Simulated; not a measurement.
# From contact to tunnelling in a linear Tc chain, part 4 of 4

Aim: how does the conductance of a linear Tc chain fall as one bond is opened?

DFT revPBE, plane waves, PAW; relaxation of a chain's period (the session's first sound run).

So far, conductance of the junction (G₀): step 4 (transmission, stretch of the bond -0.2 Å, k-mesh 1×1×5) 5.74; step 9 (stretch of the bond 1.8 Å) 0.923; step 11 (stretch of the bond 2.5 Å) 0.456; step 12 (stretch of the bond 3.3 Å) 0.132; step 13 (stretch of the bond 4.2 Å, k-mesh 1×1×4) 0.0268.

**16. A varied input: scf.mixing.algorithm = "msr1" and scf.mixing.beta = 0.7**

This step: DFT revPBE, plane waves, PAW; transmission of a junction in a chain; changed: scf.mixing.algorithm = "msr1", scf.mixing.beta = 0.7.

The atoms of the transmission run (1.2 Å) are kept and the input is varied, to see whether the result depends on it.

Contents of input.yaml:

```yaml
crystal:
  lattice:
    - [7.5, 0.0, 0.0]
    - [0.0, 7.5, 0.0]
    - [0.0, 0.0, 27.3276924569]
  atoms:
    - { symbol: Tc, position: [0.5, 0.5, 0.0] }
    - { symbol: Tc, position: [0.5, 0.5, 0.079674042] }
    - { symbol: Tc, position: [0.5, 0.5, 0.159348083] }
    - { symbol: Tc, position: [0.5, 0.5, 0.239022125] }
    - { symbol: Tc, position: [0.5, 0.5, 0.318696166] }
    - { symbol: Tc, position: [0.5, 0.5, 0.398370208] }
    - { symbol: Tc, position: [0.5, 0.5, 0.521955751] }
    - { symbol: Tc, position: [0.5, 0.5, 0.601629792] }
    - { symbol: Tc, position: [0.5, 0.5, 0.681303834] }
    - { symbol: Tc, position: [0.5, 0.5, 0.760977875] }
    - { symbol: Tc, position: [0.5, 0.5, 0.840651917] }
    - { symbol: Tc, position: [0.5, 0.5, 0.920325958] }
kpoints:
  mp_grid: { grid: [1, 1, 5] }
scf:
  occupations: { method: fermi_dirac, width: 0.05 }
  mixing: { algorithm: msr1, beta: 0.7 }
hamiltonian:
  xc: revpbe
output:
  transmission:
    e_range: [-2, 2]
    de: 0.035
    kmesh: [1, 1]
    reduced_basis: true
    leads: [[11, 0]]
  dos: { projected: true, e_range: [-4, 3] }
  write_potential: true
  write_density: true
  volumetric_format: npy
```

Command:

```sh
$ dft run input.yaml --threads 4 --pin off --max-ram 8192MiB --backend cpu --events-out ev --progress --plain --runs-dir out
```

Numbers of over 12 decimals in the logs are rounded to 6 here.

The log of the run:

```text
[...]
Crystal: 12 atoms, lattice volume = 1537.183 Å³
Basis set: ecut = 500 eV, 39115 PW (Γ)
Bands: 108, of which v1, the nominal top of the filled ones, is band 90 counted from 1 (89 counted from 0)
Symmetry: 16 space group operations
[...]
k-points: 3 of 5
[...]
SCF iter   1: F=—  HF=-64800.956326 eV  |F-HF|=—  |Δ(HF+E_count)|=         —  Δρ=4.39e-2  dr2=1.43e2  ethr=3.10e-3  ⟨swp⟩=6.3  Hψ=1151  notcnv=0
[...]
SCF iter  14: F=-64787.438368 eV  HF=-64787.438368 eV  |F-HF|=6.76e-8  |Δ(HF+E_count)|=   6.21e-9  Δρ=1.66e-6  dr2=9.21e-8  ethr=5.56e-11  ⟨swp⟩=5.0  Hψ=819  notcnv=0
SCF 1 converged in 14 iterations: F = -64787.438368 eV  dr2 = 9.21e-8
[...]
transmission: 37 of 222 steps passed
transmission: 74 of 222 steps passed
[...]
transmission: 222 of 222 steps passed
[...]
SCF converged after 14 iterations
Free energy (F): -64787.438368 eV
[...]
Internal energy: -64787.105654 eV  (E = F + TS)
E sigma→0 (E₀):  -64787.272011 eV
Entropy (-TS):   -0.332714 eV (-27.726 meV/atom)
Fermi energy:    -1.591044 eV
[...]
--- Band table (eV) ---
  k-point 0: bands = [... 86 lower, -1.8033, -1.7083, -1.5590, -1.5590, -1.5490, -1.5445, -1.3740, -1.3694, ... 14 higher]
  k-point 1: bands = [... 86 lower, -1.7912, -1.6699, -1.6257, -1.6257, -1.5648, -1.5596, -1.3610, -1.3570, ... 14 higher]
  k-point 2: bands = [... 86 lower, -1.7704, -1.7270, -1.7270, -1.6067, -1.5902, -1.5839, -1.5184, -1.3416, ... 14 higher]
--- Transmission ---
  basis      : 593 plane waves across, 37 finite elements along
  points     : 1, standing for a mesh of 1 x 1
[...]
filled         : 27.9 meV under the level at which it is neutral
    channels       : 6.000000e0 a spin
[...]
junction   : crystal 0 to crystal 0, -0.54 to 24.61 Å
    transmission   : 1.539512e0 a spin
[...]
conductance    : 2.1128e14 S/m² at 300 K (2.1124e14 on every other energy)
[...]
resistance     : 3.5231e-3 Ω µm² beyond half of each lead's own
```

Elapsed: 27 s, on 4 threads of AMD EPYC 9R45, shared host; peak memory 3.5 GiB.

Numbers from this step:

```
energy at zero smearing                                      : -64787.2720 eV
transmission at the energy nearest the Fermi level, one spin : 1.540
step of the lead's Hamiltonian                               : 15.5 meV
conductance of the junction                                  : 1.534 G₀
```

Table of transmission, one spin by energy, zero at the Fermi level:

energy (eV), transmission, one spin and a bar from the least value:
```
   -2.000       0.23 
   -1.895       0.24 
   -1.790       0.26 #
   -1.685       0.28 #
   -1.615       0.30 ##
   -1.510       0.34 ##
   -1.405       0.59 ########
   -1.300       0.85 ##############
   -1.195       0.95 ################
   -1.090       1.01 ##################
   -0.985       1.07 ###################
   -0.915       1.10 ####################
   -0.810       1.14 #####################
   -0.705       1.18 ######################
   -0.600       1.21 ######################
   -0.495       1.24 #######################
   -0.390       1.28 ########################
   -0.285       1.34 #########################
   -0.215       1.39 ##########################
   -0.110       1.47 ############################
   -0.005       1.54 ##############################
    0.030       1.55 ##############################
    0.100       1.54 ##############################
    0.205       1.49 #############################
    0.310       1.46 ############################
    0.415       1.44 ############################
    0.485       1.43 ###########################
    0.590       1.43 ###########################
    0.695       1.42 ###########################
    0.800       1.40 ###########################
    0.905       1.41 ###########################
    1.010       1.41 ###########################
    1.115       1.41 ###########################
    1.185       1.42 ###########################
    1.290       1.42 ###########################
    1.395       1.43 ###########################
    1.500       1.45 ############################
    1.605       1.46 ############################
    1.710       1.49 #############################
    1.815       1.51 #############################
    1.885       1.54 ##############################
```

It took 27 s against 32 s for the run it varies, and the conductance is 1.53 G₀ against 1.53 G₀.

The transmission at the energy nearest the Fermi level, one spin, channels at the energy nearest the Fermi level, one spin, step of the lead's Hamiltonian and conductance of the lead as this run defines it stay within 0.2 % plus 0.001 of the run it varies.

**17. A repeat with changed settings**

This step: DFT RPBE, plane waves, PAW; transmission of a junction in a chain; changed: hamiltonian.xc = "rpbe", kpoints.mp_grid.grid = [1, 1, 4].

The atoms of the transmission run (1.2 Å) are kept and the input is varied, to see whether the result depends on it.

input.yaml: that of step 16 with these lines changed.

```diff
@@ -19,8 +19,7 @@
 kpoints:
-  mp_grid: { grid: [1, 1, 5] }
+  mp_grid: { grid: [1, 1, 4] }
 scf:
   occupations: { method: fermi_dirac, width: 0.05 }
-  mixing: { algorithm: msr1, beta: 0.7 }
 hamiltonian:
-  xc: revpbe
+  xc: rpbe
 output:
```

The log of the run:

```text
[...]
Crystal: 12 atoms, lattice volume = 1537.183 Å³
Basis set: ecut = 500 eV, 39115 PW (Γ)
Bands: 108, of which v1, the nominal top of the filled ones, is band 90 counted from 1 (89 counted from 0)
Symmetry: 16 space group operations
[...]
k-points: 3 of 4
[...]
SCF iter   1: F=—  HF=-64826.540860 eV  |F-HF|=—  |Δ(HF+E_count)|=         —  Δρ=4.41e-2  dr2=1.44e2  ethr=3.10e-3  ⟨swp⟩=6.0  Hψ=1195  notcnv=0
[...]
SCF iter  15: F=-64813.006841 eV  HF=-64813.006841 eV  |F-HF|=2.26e-8  |Δ(HF+E_count)|=   6.10e-9  Δρ=8.17e-7  dr2=2.43e-8  ethr=5.56e-11  ⟨swp⟩=5.0  Hψ=782  notcnv=0
SCF 1 converged in 15 iterations: F = -64813.006841 eV  dr2 = 2.43e-8
[...]
transmission: 37 of 222 steps passed
transmission: 74 of 222 steps passed
[...]
transmission: 222 of 222 steps passed
[...]
SCF converged after 15 iterations
Free energy (F): -64813.006841 eV
[...]
Internal energy: -64812.666201 eV  (E = F + TS)
E sigma→0 (E₀):  -64812.836521 eV
Entropy (-TS):   -0.340640 eV (-28.387 meV/atom)
Fermi energy:    -1.592460 eV
[...]
--- Band table (eV) ---
  k-point 0: bands = [... 86 lower, -1.8035, -1.7039, -1.5590, -1.5590, -1.5501, -1.5452, -1.3751, -1.3702, ... 14 higher]
  k-point 1: bands = [... 86 lower, -1.7859, -1.6534, -1.6534, -1.6477, -1.5727, -1.5668, -1.3567, -1.3526, ... 14 higher]
  k-point 2: bands = [... 86 lower, -1.7435, -1.7435, -1.6606, -1.6123, -1.5955, -1.5895, -1.5887, -1.3396, ... 14 higher]
--- Transmission ---
  basis      : 593 plane waves across, 37 finite elements along
  points     : 1, standing for a mesh of 1 x 1
[...]
filled         : 32.0 meV under the level at which it is neutral
    channels       : 6.000000e0 a spin
[...]
junction   : crystal 0 to crystal 0, -0.54 to 24.61 Å
    transmission   : 1.533781e0 a spin
[...]
conductance    : 2.1050e14 S/m² at 300 K (2.1047e14 on every other energy)
[...]
resistance     : 3.5406e-3 Ω µm² beyond half of each lead's own
```

Wall time 28 s (4 threads); peak memory 3.5 GiB.

Residual by cycle:

cycle, log10 residual and a bar from the least value:
```
        1        2.2 ##############################
        2        2.2 ##############################
        4        0.6 #########################
        5        0.0 #######################
        6       -0.9 ####################
        7       -1.8 ##################
        9       -2.5 ################
       10       -2.8 ###############
       11       -4.0 ###########
       12       -4.7 #########
       14       -7.0 ##
       15       -7.6
```

The run finished with changed settings (hamiltonian.xc = "rpbe" and kpoints.mp_grid.grid = [1, 1, 4]); it serves as a test.

**18. Summary of results**

| Item | Value |
| --- | --- |
| conductance, bond stretched by -0.2 Å | 5.74 G₀ |
| conductance, bond stretched by 0.3 Å | 5.27 G₀ |
| conductance, bond stretched by 0.7 Å | 3.12 G₀ |
| conductance, bond stretched by 1.2 Å | 1.53 G₀ |
| conductance, bond stretched by 1.8 Å | 0.923 G₀ |
| conductance, bond stretched by 2.5 Å | 0.456 G₀ |
| conductance, bond stretched by 3.3 Å | 0.132 G₀ |
| conductance, bond stretched by 4.2 Å | 0.0268 G₀ |
| mean slope of −ln G over the 4 widest gaps | 1.49 per Å, one decade in 1.54 Å |

**Reading.** The conductance falls from 5.74 G₀ to 0.0268 G₀ as the bond goes from -0.2 to 4.2 Å of stretch. The fit over the 4 widest gaps begins near contact or bends, so its slope of 1.49 per Å is a mean and no vacuum decay constant. The other bonds were kept at the relaxed length, so the jump to contact of a real chain is absent. Transport is coherent and elastic here: the atoms are frozen, so scattering by vibrations plays no part. A junction with open d shells ran without spin, and none was tried there; atoms at the junction may want a moment. The lead's cell of one atom keeps the chain straight and evenly spaced; a zigzag or dimerised form may lie lower.

[Logs are printed without paths, hosts, clocks, repeated set-up lines and the standing remarks that a program may print on its own settings, such as how far it seeks lower states.]

[Hosts, paths, dates, database ids (printed as entryN), source tags and the programs' standing remarks are cut or masked in the printed files.]
